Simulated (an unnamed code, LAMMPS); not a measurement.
**A faulty run on liquid Al2O3 at 3000 K (125 atoms)**

Program: the unnamed code. The cell: 50 Al and 75 O.

input.yaml reads:

```yaml
crystal:
  lattice:
    - [9.20336, 0.0, 0.0]
    - [0.0, 9.20336, 0.0]
    - [0.0, 0.0, 9.20336]
  atoms:
    - { symbol: Al, position: [0.65314, 0.68192, 0.29885] }
    - { symbol: Al, position: [0.29172, 0.14787, 0.0689] }
    - { symbol: Al, position: [0.56479, 0.24481, 0.11391] }
    - { symbol: Al, position: [0.3264, 0.33653, 0.8605] }
    - { symbol: Al, position: [0.32333, 0.02505, 0.31852] }
    - { symbol: Al, position: [0.56026, 0.95582, 0.6681] }
    - { symbol: Al, position: [0.11434, 0.47586, 0.91781] }
    - { symbol: Al, position: [0.5233, 0.18764, 0.47486] }
    - { symbol: Al, position: [0.26853, 0.71807, 0.35121] }
    - { symbol: Al, position: [0.19734, 0.5168, 0.43873] }
    - { symbol: Al, position: [0.70446, 0.15392, 0.66443] }
    - { symbol: Al, position: [0.04536, 0.93824, 0.43875] }
    - { symbol: Al, position: [0.74004, 0.10474, 0.93837] }
    - { symbol: Al, position: [0.71468, 0.9309, 0.09532] }
    - { symbol: Al, position: [0.79903, 0.83618, 0.71672] }
    - { symbol: Al, position: [0.7435, 0.30037, 0.48188] }
    - { symbol: Al, position: [0.3755, 0.63691, 0.87434] }
    - { symbol: Al, position: [0.37701, 0.74749, 0.07491] }
    [... 101 atom lines left out ...]
    - { symbol: O, position: [0.85147, 0.22006, 0.42916] }
    - { symbol: O, position: [0.9932, 0.38366, 0.74502] }
    - { symbol: O, position: [0.7958, 0.70024, 0.78579] }
    - { symbol: O, position: [0.24424, 0.75817, 0.98209] }
    - { symbol: O, position: [0.69987, 0.55409, 0.19427] }
    - { symbol: O, position: [0.82438, 0.69666, 0.27146] }
kpoints:
  mp_grid: { grid: [1, 1, 1] }
hamiltonian:
  xc: pbe
scf:
  occupations: { method: fermi_dirac, width: 0.05 }
  max_iter: 60
output:
  forces: true
```

Command:

```bash
$ dft run input.yaml --threads 8 --pin off --max-ram 15872MiB --backend cpu --events-out ev --progress --plain --runs-dir out
```

Numbers of over 12 decimals in the logs are rounded to 6 here.

Output:

```text
Engine: dft, aarch64-unknown-linux-gnu
Pseudopotentials: kind: paw
Pseudopotential: Al, paw, valence charge 3, recommended cutoff 420 eV (normal), Al.paw
Pseudopotential: O, paw, valence charge 6, recommended cutoff 420 eV (normal), O.paw
[... 5 lines on functional and potentials left out ...]
Crystal: 125 atoms, lattice volume = 779.541 Å³
Basis set: ecut = 420 eV, 15275 PW (Γ), exchange–correlation on 128×128×128 points (8 copies of the dense FFT grid, shifted against one another)
Bands: 425, of which v1, the nominal top of the filled ones, is band 300 counted from 1 (299 counted from 0)
Symmetry: 1 space group operations
Space group: P1 (ITA 1), of the structure as read, at distance tolerance 9.2e-5 Å
k-points: 1
[... 5 lines on functional and potentials left out ...]
Initial density: superposition of atomic densities (neutral atoms: chi_scale 0, normalization atom), corrected by the library's trained network
Initial wavefunctions: pseudopotential atomic-orbital guess
Functional: x = pbe(κ = 0.804, μ = 0.219515), c = pbe(β = 0.066725)
SCF iter   1: F=—  HF=-68928.809005 eV  |F-HF|=—  |Δ(HF+E_count)|=         —  Δρ=3.02e-2  dr2=6.35e0  ethr=1.77e-3  ⟨swp⟩=8.0  Hψ=2518  notcnv=0  defer=57
preconditioner: auto → Resta (q_TF=auto, 2.612 Å⁻¹)  ε∞=3.7  [insulator: Δε(μ)=3.559 eV  Ē_g=19.879 eV  σ=0.050 eV  W_gap=1.00  n_scr=250 (ndim 8)  ℏωp=32.6 eV  f_vac=0.016  D(μ)=0.00/eV (n_scr^D=0)  ε∞_Penn≈3.7]
SCF iter   2: F=—  HF=-68927.124038 eV  |F-HF|=—  |Δ(HF+E_count)|=    1.68e0  Δρ=1.25e-2  dr2=1.14e0  ethr=1.06e-3  ⟨swp⟩=3.0  Hψ=937  notcnv=0  defer=120
SCF iter   3: F=—  HF=-68926.855652 eV  |F-HF|=—  |Δ(HF+E_count)|=   2.68e-1  Δρ=4.13e-3  dr2=1.53e-1  ethr=1.90e-4  ⟨swp⟩=3.0  Hψ=540  notcnv=0  defer=42
automatic band count: iteration 3 solves 347 bands in place of 425: the levels show a gap, and the empty bands left out lie too high to hold charge; the band table lists the bands solved (type scf.n_extra_bands for more)
SCF iter   4: F=—  HF=-68926.819490 eV  |F-HF|=—  |Δ(HF+E_count)|=   3.62e-2  Δρ=1.43e-3  dr2=1.38e-2  ethr=2.55e-5  ⟨swp⟩=4.0  Hψ=931  notcnv=0  defer=43
SCF iter   5: F=—  HF=-68926.818238 eV  |F-HF|=—  |Δ(HF+E_count)|=   1.25e-3  Δρ=5.94e-4  dr2=2.07e-3  ethr=2.30e-6  ⟨swp⟩=3.0  Hψ=613  notcnv=0  defer=43
SCF iter   6: F=—  HF=-68926.818266 eV  |F-HF|=—  |Δ(HF+E_count)|=   2.82e-5  Δρ=1.55e-4  dr2=1.59e-4  ethr=3.45e-7  ⟨swp⟩=3.0  Hψ=651  notcnv=0  defer=43
SCF iter   7: F=—  HF=-68926.821632 eV  |F-HF|=—  |Δ(HF+E_count)|=   3.37e-3  Δρ=6.52e-5  dr2=2.52e-5  ethr=2.65e-8  ⟨swp⟩=3.0  Hψ=732  notcnv=0  defer=43
SCF iter   8: F=—  HF=-68926.821636 eV  |F-HF|=—  |Δ(HF+E_count)|=   3.69e-6  Δρ=2.20e-5  dr2=3.22e-6  ethr=4.20e-9  ⟨swp⟩=3.0  Hψ=701  notcnv=0  defer=43
SCF iter   9: F=-68926.821637 eV  HF=-68926.821637 eV  |F-HF|=1.52e-7  |Δ(HF+E_count)|=   1.65e-6  Δρ=9.06e-6  dr2=4.73e-7  ethr=1.30e-10  ⟨swp⟩=7.0  Hψ=1559  notcnv=0
SCF 1 converged in 9 iterations: F = -68926.821637 eV  dr2 = 4.73e-7
[...]
SCF converged after 9 iterations
Free energy (F): -68926.821637 eV
Harris-Foulkes:  -68926.821637 eV  (|F-HF|=1.52e-7)
Internal energy: -68926.821637 eV  (E = F + TS)
E sigma→0 (E₀):  -68926.821637 eV
Fermi energy:    15.812366 eV
--- Per-component energies (eV) ---
  E_band       = 2670.470508
  E_kinetic    = 16708.730078
  E_local      = -29508.832997  (includes V_loc(G=0)·N_el)
  E_nonlocal   = 4782.047495
  E_hartree    = 11623.744591
  E_xc         = -8034.664149
  E_vxc        = -9159.970933  (∫ρ·V_xc dr)
  E_paw        = -35750.223344  (= ΣΔE_a)
  E_vpaw       = -3399.200456  (= ΣTr[D̂ρ^β])
  E_aug_tail   = 0.212495  (compensation charges beyond the density's cutoff)
  E_ewald      = -28747.835806
  E_smearing   = -0.000000  (= −TS)
  E_closure    = -0.000000  (closes the sum)
  Σ components = -68926.821637   (vs F -68926.821637, Δ=0.00e0)
--- Forces (eV/Å), atoms counted from 1 ---
  atom   1  Al     4.85894633    14.86453228     1.20184857
  atom   2  Al    -0.13283867    12.50397715    -5.10021041
  atom   3  Al     8.54031891   -22.75011326     7.67272629
  atom   4  Al   -19.63094728     4.35129722    15.04190232
  atom   5  Al   -13.21809109    -7.76178776    10.37496371
  atom   6  Al   -38.85426654     3.78840063     6.58835838
  atom   7  Al    -2.99076236    -0.63116711    -7.85331174
  atom   8  Al    -1.67802961     7.38680206   -19.50494460
  atom   9  Al     9.45253834    12.81641705    21.49039821
  atom  10  Al    -6.29183691     7.01028052    14.36506596
  atom  11  Al   -16.30753444    -0.59674156     4.58759872
  atom  12  Al    -0.69816363    28.42686813     6.66145847
  atom  13  Al    -5.60502800    -5.77462986    -7.20691006
  atom  14  Al     9.74345511     3.25816055     8.60213516
[...]
atom 124  O    -17.15393645   -11.89658749    -6.00824251
  atom 125  O      0.08544136    -1.13410786     6.62147630
  max |Σ_I F_I| component: 3.42e-4 eV/Å
```

The job ended after 6.9 s (8 threads of Arm Neoverse V2, shared host; peak memory 1.2 GiB; 50 s of CPU time).

The column dr2 measures how far the density is from self-consistency, as an energy; F and HF (Harris–Foulkes) agree once it is small.

Against a sound run (Kohn-Sham DFT, PBE, PAW (set soft_2), plane waves):

- r.m.s. difference of force components: 13350 meV/Å
- longest difference of force vectors: 54230 meV/Å
- force difference over r.m.s. force: 452.1 %

What is at fault here, and what would mend it?

A lattice far too small: crystal.lattice = [[9.20336, 0.0, 0.0], [0.0, 9.20336, 0.0], [0.0, 0.0, 9.20336]].

The fix is to restore the lattice.

The run converged all the same, so the exit status doesn't show the fault.

[Logs are printed without paths, hosts, clocks, repeated set-up lines and the standing remarks that a program may print on its own settings, such as how far it seeks lower states.]

[Hosts, paths, dates, database ids (printed as entryN), source tags and the programs' standing remarks are cut or masked in the printed files.]
